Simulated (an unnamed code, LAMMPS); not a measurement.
# Liquid carbon at 5000 K (142 atoms): cost and accuracy of settings, part 2 of 2

One fixed geometry of liquid carbon at 5000 K (142 atoms) is solved on a ladder of settings. A setting counts as converged where the r.m.s. difference of forces stays under 1 % of the r.m.s. force.

unnamed code; Kohn-Sham DFT, PBE, PAW (set soft_2), plane waves.

The cell: 142 C. The starting topology of bonds comes from the classical model. Only the Γ point is sampled, in a cell whose shortest periodic width is 11 Å.

So far. Step 9 (Dispersion D3(BJ)+ATM): Forces differ from the reference by 41 meV/Å r.m.s., 1.7 % of their size; the pressure by -1.3 GPa. Step 10 (Another setting: basis.ecutwfc = "450 eV" and …): Forces differ from the reference by 1.2 meV/Å r.m.s., 0.048 % of their size, well within a tolerance of 1 %; the energy by -2.3 meV/atom.

## 12. What the reference run shows (continued)

ELF in the ab plane at fractional z = 0.416, with atoms of C within 0.2 Å of it. It is the smooth field of the valence electrons, not physical close to the nuclei.

Ten even steps from '0' (0.01) to '9' (0.89), each cell a mean:
```
00267447766886686457751012332100
00146543223562376468852247877410
00011100001489853136642489987510
00000023335668841012211478754200
00000368659833752000000233311000
53200378328977986310000000012345
87630158766435888742100000024678
78861036873114778863100000136766
46740147864358987531000002468973
12223577688856874100000004753574
00257997479832652000110003775674
00267799766668973025653001599963
21147766421147875357666312564565
66667752013456776587237757874798
48976762047668863489779978975784
58767873156326631157878877741464
54236986225666410001223578620156
10014777523565200000000256521122
43226887411221000000001235433344
76775796200000000001234443223468
33992265100000000113467642011357
55775785123310000012345531000147
76348986566642100010001110000036
31157337987787643222210000000002
```
Columns run along a (11.2 Å), rows up along b (11.2 Å). Atoms in or near the plane, at fractional coordinates: C at (0.18, 0.00), C at (0.40, 0.56), C at (0.89, 0.58), C at (0.27, 0.76), C at (0.15, 0.14), C at (0.64, 0.43), C at (0.99, 0.37), C at (0.37, 0.34), C at (0.39, 0.81), C at (0.02, 0.13), C at (0.42, 0.93).

Löwdin charges run from -0.09 to +0.14 e, about a mean that is the spilled charge alone. Within 0.4 eV of the Fermi level the largest share is C p (91 % of the projected weight).

## 13. Local order

Bonds and neighbours are counted at the geometry of the runs.

Density 2.00 g/cm³, 9.997 Å³ an atom.

Pair distribution function in bins of 0.1 Å:

```csv
r (Å),total
1.15,0.00
1.25,0.07
1.35,1.35
1.45,2.89
1.55,3.26
1.65,1.85
1.75,0.45
1.85,0.10
1.95,0.06
2.05,0.00
2.15,0.10
2.25,0.46
2.35,0.77
2.45,1.19
2.55,1.46
2.65,1.49
2.75,1.44
2.85,1.08
2.95,0.85
3.05,0.88
3.15,0.90
3.25,0.99
3.35,0.84
3.45,0.94
3.55,0.81
3.65,1.21
3.75,1.12
3.85,0.98
3.95,1.03
4.05,1.04
4.15,0.92
4.25,0.84
4.35,0.94
4.45,0.99
4.55,0.99
4.65,1.01
4.75,1.04
4.85,1.00
4.95,1.04
5.05,1.07
5.15,1.11
5.25,0.93
5.35,0.97
5.45,0.98
```

Bonds by pair of elements; cutoffs follow the first minimum of g(r), held within bounds set by covalent radii, and pairs that aren't listed don't count as bonded:

```csv
pair A-B,cutoff (Å),bonds,mean length (Å),spread (Å),shortest (Å),B about A,A about B
C-C,1.85,207,1.54,0.109,1.28,2.92,2.92
```

How many atoms have how many bonded neighbours:

```csv
element,mean,1,2,3,4
C,2.92,1,15,121,5
```

Bond angles, per cent of each kind in bins of 5°:

```csv
angle (°),C-C-C
80–85,0.2
85–90,0.5
90–95,1.7
95–100,2.5
100–105,6.6
105–110,10.5
110–115,20.3
115–120,19.9
120–125,14.7
125–130,11.5
130–135,6.9
135–140,3.2
140–145,1.2
145–150,0.0
150–155,0.2
```

Bond angles (no mean is given where the spread exceeds 20°):

```csv
angle,count,mean (°),spread (°)
C-C-C,408,117,10.4
```

Bond length by coordination (bonds to H left out):

```csv
element,coordination,atoms,mean bond length (Å)
C,1,1,1.57
C,2,15,1.53
C,3,121,1.54
C,4,5,1.59
```

Rings of the network by King's shortest-path rule, up to 12 atoms, one path for each pair of neighbours; H, halogens, alkali and alkaline-earth atoms are left out, and the last column divides by all other atoms, bonded or not:

```csv
ring size (atoms),rings,per network atom
6,13,0.092
7,11,0.077
8,17,0.12
9,16,0.113
10,14,0.099
11,5,0.035
12,12,0.085
```

Counting bonds as in the table, 85 % of C atoms have 3 bonded neighbours. The C-C-C angle averages 117° with a spread of 10°. Read as hybridisation, 4 % of the carbon is sp3 and 85 % sp2. Bonds at C atoms with 2 neighbours average 1.53 Å, against 1.59 Å at those with 4. Rings of 8 atoms are the most common (19 % of those counted); sizes run from 6 to 12, where the search stops.

A closer look about C5, which has 2 bonded neighbours where the commonest count for C is 3: 12 atoms, nearest first, numbered in the order of the input, with positions taken from that point.

```csv
atom,x,y,z,distance (Å),bonds,Löwdin charge (e),Fx,Fy,Fz (eV/Å)
C5,0.00,0.00,0.00,0.00,2,-0.07,2.14,0.99,1.83
C141,1.58,-0.50,-0.16,1.66,3,0.04,-3.18,-1.02,4.64
C6,-0.84,0.63,1.36,1.71,3,0.05,-0.75,-2.60,-0.65
C137,-1.05,0.37,-1.93,2.23,3,0.06,0.16,0.61,0.17
C51,2.03,-0.49,-1.47,2.56,3,0.04,-1.92,2.38,-3.03
C101,-2.45,0.06,-1.04,2.66,3,0.01,-0.80,0.93,-3.59
C46,-2.37,0.40,1.31,2.74,2,-0.04,2.11,-1.68,1.57
C120,0.04,1.16,2.67,2.91,3,0.03,-1.00,1.94,0.41
C31,1.61,0.82,-2.34,2.96,3,0.05,2.34,-2.75,0.11
C127,2.32,-1.69,0.83,2.99,3,-0.02,1.95,-2.70,0.03
C119,-0.56,1.91,-2.35,3.08,3,0.00,-2.83,2.92,1.63
C23,0.76,2.27,-2.01,3.13,3,0.09,1.34,-2.78,-0.70
```

The column of bonds counts only the pairs C-C within 1.85 Å; other neighbours, such as metal atoms beside each other in a compound, aren't counted, and periodic images can show an atom twice.

## 14. Outcome

| Quantity | Value |
| --- | --- |
| free energy per atom | -249.4295 eV/atom |
| pressure | -23.16 GPa |
| r.m.s. force component | 2.47 eV/Å |
| wall time of the 8 DFT runs | 19 min |

**Reading.** Tightening the reference moves its forces by 0.057 % with a cutoff of 600 eV, within the tolerance. No finished run tests a denser k-mesh on its own, so convergence there is open, and in a cell without a clear gap sampling can be the largest error. Of the other numerical variants, basis.ecutwfc = "450 eV" and scf.initial_density.chi_scale = 0.3 (0.048 %), support functions high (0.055 %) and support functions low (0.068 %) stay within 1 % of the reference. Among the changes of functional, dispersion, potentials or spin set against this reference, functional BLYP moves the forces most, by 110 meV/Å r.m.s. (4.5 %). At 142 atoms the fastest of the runs at a preset level, support functions low, takes roughly 4.8 times the time of plane waves (whose run also made extra analyses, so the like-for-like ratio is larger), in 17 SCF cycles against 14. Differences between support functions and plane waves include what basis error the plane-wave run still has.

3 levels are partly filled, by over 2 % (at Γ alone): no clear gap opens at this level. Counting bonds as in the table, 85 % of C atoms have 3 bonded neighbours. Read as hybridisation, 4 % of the carbon is sp3 and 85 % sp2.

Caveats: The force components of 2.5 eV/Å r.m.s. come partly from thermal motion and partly from the difference between the classical potential and DFT. The stress is far from hydrostatic: its diagonal is -21.2, -27.5, -20.8 GPa, compression counted positive. The pressure of -23 GPa is that of one thermal frame, in which the classical model's bond lengths enter as well as the volume, without the kinetic term.

Wall times in the study that this comes from, which may hold more runs than are used here (C, 142 atoms), on shared hosts:

| program | run | level | k-mesh | cutoff | hardware | wall time |
| --- | --- | --- | --- | --- | --- | --- |
| unnamed code | SCF and DOS | PBE | 1×1×1 | 420 eV | 4 threads of Arm Neoverse V1 | 35 s |
| unnamed code | SCF and DOS | PBE | 1×1×1 | 600 eV | 4 threads of Arm Neoverse V1 | 52 s |
| unnamed code | SCF and DOS | PBE, high-accuracy support functions | 1×1×1 | 420 eV | 4 threads of Arm Neoverse V1 | 12 min |
| unnamed code | SCF and DOS | RPBE | 1×1×1 | 420 eV | 4 threads of Arm Neoverse V1 | 33 s |
| unnamed code | SCF and DOS | BLYP | 1×1×1 | 420 eV | 4 threads of Arm Neoverse V1 | 35 s |
| unnamed code | SCF and DOS | PBE, low-accuracy support functions | 1×1×1 | 420 eV | 4 threads of Arm Neoverse V1 | 2.8 min |
| unnamed code | SCF and DOS | PBE+D3(BJ) | 1×1×1 | 420 eV | 4 threads of Arm Neoverse V1 | 36 s |
| unnamed code | SCF and DOS (altered settings) | PBE | 1×1×1 | 450 eV | 4 threads of Arm Neoverse V1 | 37 s |

[Logs are printed without paths, hosts, clocks, repeated set-up lines and the standing remarks that a program may print on its own settings, such as how far it seeks lower states.]

[Hosts, paths, dates, database ids (printed as entryN), source tags and the programs' standing remarks are cut or masked in the printed files.]
